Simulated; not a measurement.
# Gap series from Pd(110) / 4.75 Å vacuum / Pd(110), part 2 of 2

Aim: how fast does the conductance fall with the vacuum gap, starting from Pd(110) / 4.75 Å vacuum / Pd(110)?

unnamed code; plane-wave DFT, PBEsol, PAW files; density and current solved under bias between two reservoirs (Landauer), atoms on ideal sites; PAW set soft_1.

So far, I/V at the lowest positive bias, per cell (G₀): step 2 (the sweep at 4.75 Å) 0.0995.

## Step 3: Gap of 6.5 Å, plane to plane

The electrodes are moved to 6.5 Å; the physical settings stay.

The cell differs from the one that the last finished run ended in (c 62.758 → 64.508 Å).

File input.yaml:

```yaml
crystal:
  lattice:
    - [2.7505039575, 0.0, 0.0]
    - [0.0, 3.8898, 0.0]
    - [0.0, 0.0, 64.5080633194]
  atoms:
    - { symbol: Pd, position: [0.0, 0.0, 0.1085135662] }
    - { symbol: Pd, position: [0.5, 0.5, 0.1298326372] }
    - { symbol: Pd, position: [0.0, 0.0, 0.1511517081] }
    - { symbol: Pd, position: [0.5, 0.5, 0.1724707791] }
    - { symbol: Pd, position: [0.0, 0.0, 0.19378985] }
    - { symbol: Pd, position: [0.5, 0.5, 0.215108921] }
    - { symbol: Pd, position: [0.0, 0.0, 0.2364279919] }
    - { symbol: Pd, position: [0.5, 0.5, 0.2577470629] }
    - { symbol: Pd, position: [0.0, 0.0, 0.2790661338] }
    - { symbol: Pd, position: [0.5, 0.5, 0.3003852048] }
    - { symbol: Pd, position: [0.0, 0.0, 0.3217042757] }
    - { symbol: Pd, position: [0.5, 0.5, 0.3430233467] }
    - { symbol: Pd, position: [0.0, 0.0, 0.3643424176] }
    - { symbol: Pd, position: [0.5, 0.5, 0.3856614886] }
    - { symbol: Pd, position: [0.0, 0.0, 0.4069805595] }
    - { symbol: Pd, position: [0.5, 0.5, 0.4282996305] }
    - { symbol: Pd, position: [0.0, 0.0, 0.4496187014] }
    - { symbol: Pd, position: [0.0, 0.0, 0.5503812986] }
    - { symbol: Pd, position: [0.5, 0.5, 0.5717003695] }
    - { symbol: Pd, position: [0.0, 0.0, 0.5930194405] }
    - { symbol: Pd, position: [0.5, 0.5, 0.6143385114] }
    - { symbol: Pd, position: [0.0, 0.0, 0.6356575824] }
    - { symbol: Pd, position: [0.5, 0.5, 0.6569766533] }
    - { symbol: Pd, position: [0.0, 0.0, 0.6782957243] }
    - { symbol: Pd, position: [0.5, 0.5, 0.6996147952] }
    - { symbol: Pd, position: [0.0, 0.0, 0.7209338662] }
    - { symbol: Pd, position: [0.5, 0.5, 0.7422529371] }
    - { symbol: Pd, position: [0.0, 0.0, 0.7635720081] }
    - { symbol: Pd, position: [0.5, 0.5, 0.784891079] }
    - { symbol: Pd, position: [0.0, 0.0, 0.80621015] }
    - { symbol: Pd, position: [0.5, 0.5, 0.8275292209] }
    - { symbol: Pd, position: [0.0, 0.0, 0.8488482919] }
    - { symbol: Pd, position: [0.5, 0.5, 0.8701673628] }
    - { symbol: Pd, position: [0.0, 0.0, 0.8914864338] }
kpoints:
  mp_grid: { grid: [7, 5, 1] }
hamiltonian:
  xc: pbesol
  pseudopotentials: { kind: paw, paw: { folder: soft_1 }, xc_functional: pbe }
scf:
  occupations: { method: fermi_dirac, width: 0.1 }
  max_iter: 80
output:
  current_voltage:
    leads: [[7, 9], [24, 26]]
    bias: [0.6]
    kmesh: [16, 12]
    de: 0.036
    electrode_ends: [16, 17]
  write_potential: true
  write_density: true
  volumetric_format: npy
```

Command:

```sh
dft run input.yaml --threads 4 --pin off --max-ram 15360MiB --backend cpu --events-out ev --progress --plain --runs-dir out
```

Numbers of over 12 decimals in the logs are rounded to 6 here.

The program printed:

```text
[...]
Crystal: 34 atoms, lattice volume = 690.166 Å³
Basis set: ecut = 420 eV, 13515 PW (Γ)
Bands: 368, of which v1, the nominal top of the filled ones, is band 306 counted from 1 (305 counted from 0)
Symmetry: 8 space group operations
[...]
k-points: 12 of 35
[...]
k-point 2: bands = [... 302 lower, 12.5490, 12.5490, 12.5529, 12.5529, 12.6562, 12.6562, 12.6700, 12.6700, ... 58 higher]
  k-point 11: bands = [... 302 lower, 12.9214, 12.9214, 12.9361, 12.9365, 13.2322, 13.2327, 13.9316, 13.9325, ... 58 higher]
--- Current–voltage curve ---
[...]
electrodes : end at 29.00 and 35.50 Å
  density    : 417 bands, filled at a thermal energy of 1.000e-1 eV; current at 300 K
[...]
At 0 V the conductance is 2.7915e-7 S, 2.6091e12 S/m².
[key lines of the parts left out:]
SCF converged after 15 iterations
Free energy (F): -234823.645215 eV
Fermi energy:    12.824585 eV
```

Wall time 31 min (4 threads of Arm Neoverse V1, shared host); peak memory 7.6 GiB; 1.9 h of CPU time.

Numbers from this step:

- free energy: -234823.6452 eV
- energy at zero smearing: -234822.5286 eV
- Fermi energy: 12.82 eV
- conductance at 0 V: 2.61e12 S/m²
- conductance at 0 V per cell: 0.003603 G₀
- current at 0.6 V: 1.42e-7 A
- voltage drop at 0.6 V: 0.5997 V
- I/V at the lowest positive bias, per cell: 0.003048 G₀

Cell area 10.699 Å². The current through one cell, I by bias:

| bias (V) | current through one cell, I (nA) |
| --- | --- |
| 0.000 | 0 |
| 0.600 | 142 |

I/V at 0.6 V is 0.003048 G0 per cell, against 0.09947 at 4.75 Å.

## Step 4: Gap of 3.25 Å, plane to plane

The electrodes are moved to 3.25 Å; the physical settings stay.

The cell differs from the one that the last finished run ended in (c 64.508 → 61.258 Å).

File input.yaml:

```yaml
crystal:
  lattice:
    - [2.7505039575, 0.0, 0.0]
    - [0.0, 3.8898, 0.0]
    - [0.0, 0.0, 61.2580633194]
  atoms:
    - { symbol: Pd, position: [0.0, 0.0, 0.114270671] }
    - { symbol: Pd, position: [0.5, 0.5, 0.1367208091] }
    - { symbol: Pd, position: [0.0, 0.0, 0.1591709471] }
    - { symbol: Pd, position: [0.5, 0.5, 0.1816210852] }
    - { symbol: Pd, position: [0.0, 0.0, 0.2040712232] }
    - { symbol: Pd, position: [0.5, 0.5, 0.2265213613] }
    - { symbol: Pd, position: [0.0, 0.0, 0.2489714994] }
    - { symbol: Pd, position: [0.5, 0.5, 0.2714216374] }
    - { symbol: Pd, position: [0.0, 0.0, 0.2938717755] }
    - { symbol: Pd, position: [0.5, 0.5, 0.3163219135] }
    - { symbol: Pd, position: [0.0, 0.0, 0.3387720516] }
    - { symbol: Pd, position: [0.5, 0.5, 0.3612221897] }
    - { symbol: Pd, position: [0.0, 0.0, 0.3836723277] }
    - { symbol: Pd, position: [0.5, 0.5, 0.4061224658] }
    - { symbol: Pd, position: [0.0, 0.0, 0.4285726038] }
    - { symbol: Pd, position: [0.5, 0.5, 0.4510227419] }
    - { symbol: Pd, position: [0.0, 0.0, 0.4734728799] }
    - { symbol: Pd, position: [0.0, 0.0, 0.5265271201] }
    - { symbol: Pd, position: [0.5, 0.5, 0.5489772581] }
    - { symbol: Pd, position: [0.0, 0.0, 0.5714273962] }
    - { symbol: Pd, position: [0.5, 0.5, 0.5938775342] }
    - { symbol: Pd, position: [0.0, 0.0, 0.6163276723] }
    - { symbol: Pd, position: [0.5, 0.5, 0.6387778103] }
    - { symbol: Pd, position: [0.0, 0.0, 0.6612279484] }
    - { symbol: Pd, position: [0.5, 0.5, 0.6836780865] }
    - { symbol: Pd, position: [0.0, 0.0, 0.7061282245] }
    - { symbol: Pd, position: [0.5, 0.5, 0.7285783626] }
    - { symbol: Pd, position: [0.0, 0.0, 0.7510285006] }
    - { symbol: Pd, position: [0.5, 0.5, 0.7734786387] }
    - { symbol: Pd, position: [0.0, 0.0, 0.7959287768] }
    - { symbol: Pd, position: [0.5, 0.5, 0.8183789148] }
    - { symbol: Pd, position: [0.0, 0.0, 0.8408290529] }
    - { symbol: Pd, position: [0.5, 0.5, 0.8632791909] }
    - { symbol: Pd, position: [0.0, 0.0, 0.885729329] }
kpoints:
  mp_grid: { grid: [7, 5, 1] }
hamiltonian:
  xc: pbesol
  pseudopotentials: { kind: paw, paw: { folder: soft_1 }, xc_functional: pbe }
scf:
  occupations: { method: fermi_dirac, width: 0.1 }
  max_iter: 80
output:
  current_voltage:
    leads: [[7, 9], [24, 26]]
    bias: [0.6]
    kmesh: [16, 12]
    de: 0.036
    electrode_ends: [16, 17]
  write_potential: true
  write_density: true
  volumetric_format: npy
```

The program printed:

```text
[...]
Crystal: 34 atoms, lattice volume = 655.395 Å³
Basis set: ecut = 420 eV, 12841 PW (Γ)
Bands: 368, of which v1, the nominal top of the filled ones, is band 306 counted from 1 (305 counted from 0)
Symmetry: 8 space group operations
[...]
k-points: 12 of 35
[...]
k-point 2: bands = [... 302 lower, 13.4491, 13.4718, 13.4723, 13.4738, 13.5588, 13.5797, 13.5872, 13.5908, ... 58 higher]
  k-point 11: bands = [... 302 lower, 13.8409, 13.8416, 13.8451, 13.9146, 14.1231, 14.1838, 14.8103, 14.8976, ... 58 higher]
--- Current–voltage curve ---
[...]
electrodes : end at 29.00 and 32.25 Å
  density    : 413 bands, filled at a thermal energy of 1.000e-1 eV; current at 300 K
[...]
At 0 V the conductance is 5.9398e-5 S, 5.5518e14 S/m².
[key lines of the parts left out:]
SCF converged after 15 iterations
Free energy (F): -234824.219108 eV
Fermi energy:    13.744782 eV
```

The job ended after 30 min (4 threads; peak memory 7.2 GiB).

Numbers from this step:

```
free energy                               : -234824.2191 eV
energy at zero smearing                   : -234823.1148 eV
Fermi energy                              : 13.74 eV
conductance at 0 V                        : 5.55e14 S/m²
conductance at 0 V per cell               : 0.7666 G₀
current at 0.6 V                          : 2.72e-5 A
voltage drop at 0.6 V                     : 0.5185 V
I/V at the lowest positive bias, per cell : 0.5849 G₀
```

Cell area 10.699 Å². Current through one cell, I against bias:

| bias (V) | current through one cell, I (μA) |
| --- | --- |
| 0.000 | 0 |
| 0.600 | 27.2 |

I/V at 0.6 V is 0.5849 G0 per cell, against 0.003048 at 6.5 Å. The conductance at 0 V is 1.3 times that: the 0 V transmission averaged over ±0.3 eV is 0.80; the step from there to 0.58 is the change of the transmission under bias.

By hand for the two widest gaps: β = ln(0.0995/0.00305) / (6.5 − 4.75) Å = 1.99 Å⁻¹, and ħ²β²/8m = 0.9525 eV Å² × β² = 3.78 eV.

## Step 5: All levels side by side

Times are for 4 threads of Arm Neoverse V1, shared host. Results by setting:

| no. | gap (A, plane to plane) | I/V at the lowest positive bias, per cell (G₀) | current at 0.6 V (A) | time | memory (GiB) |
| --- | --- | --- | --- | --- | --- |
| 1 | 3.25 | 0.5849 | 2.72e-5 | 30 min | 7.2 |
| 2 | 4.75 | 0.09947 | 4.62e-6 | 31 min | 8.4 |
| 3 | 6.5 | 0.003048 | 1.42e-7 | 31 min | 7.6 |

The runs together. Transmission per spin at 0 V, zone mean against energy, zero at the Fermi level:

| energy (eV) | 3.25 | 4.75 | 6.5 |
| --- | --- | --- | --- |
| -0.288 | 1.16 | 0.153 | 0.00310 |
| -0.252 | 1.16 | 0.160 | 0.00323 |
| -0.216 | 1.16 | 0.164 | 0.00338 |
| -0.180 | 1.12 | 0.167 | 0.00357 |
| -0.144 | 1.06 | 0.172 | 0.00377 |
| -0.108 | 1.01 | 0.155 | 0.00352 |
| -0.072 | 0.942 | 0.171 | 0.00563 |
| -0.036 | 0.823 | 0.151 | 0.00362 |
| 0.000 | 0.775 | 0.121 | 0.00314 |
| 0.036 | 0.675 | 0.133 | 0.00483 |
| 0.072 | 0.623 | 0.126 | 0.00312 |
| 0.108 | 0.607 | 0.111 | 0.00320 |
| 0.144 | 0.560 | 0.106 | 0.00332 |
| 0.180 | 0.516 | 0.104 | 0.00344 |
| 0.216 | 0.472 | 0.0941 | 0.00339 |
| 0.252 | 0.466 | 0.0951 | 0.00357 |
| 0.288 | 0.453 | 0.0960 | 0.00370 |

## Step 6: Summary of results

```
I/V at 0.6 V, gap 3.25 Å                      : 0.5849 G0 per cell
I/V at 0.6 V, gap 4.75 Å                      : 0.09947 G0 per cell
I/V at 0.6 V, gap 6.5 Å                       : 0.003048 G0 per cell
decay constant β over all gaps                : 1.63 Å⁻¹
decay constant β between the two widest gaps  : 1.99 Å⁻¹
apparent barrier ħ²β²/8m from the widest gaps : 3.78 eV
```

In words: Between the two widest gaps the current (at 0.6 V) falls by a factor of 7.3 per ångström (β = 2.0 Å⁻¹), an apparent barrier of 3.8 eV. The gaps are counted from plane to plane of nuclei. Over all gaps β is 1.6 Å⁻¹, lower, since the current saturates towards contact (0.58 G0 per cell at 3.25 Å). An apparent barrier under the work function is expected while the two surface potentials overlap. The conductance at 0 V is 1.3 times I/V at 3.25 Å and 1.4 times I/V at 4.75 Å. At 4.75 Å the 0 V transmission averaged over ±0.3 eV is 0.13; the step from there to 0.099 is the change of the transmission under bias. The decay is taken from the current. At 0.6 V the share of the bias that falls between the cuts in the two leads rises from 86 % at 3.25 Å to 100.0 % at 6.5 Å. On every other k-point the current at 3.25 Å differs by up to 4.1 % (at 0.6 V), a sign, though no proof, that the mesh serves.

[Logs are printed without paths, hosts, clocks, repeated set-up lines and the standing remarks that a program may print on its own settings, such as how far it seeks lower states.]

[Hosts, paths, dates, database ids (printed as entryN), source tags and the programs' standing remarks are cut or masked in the printed files.]
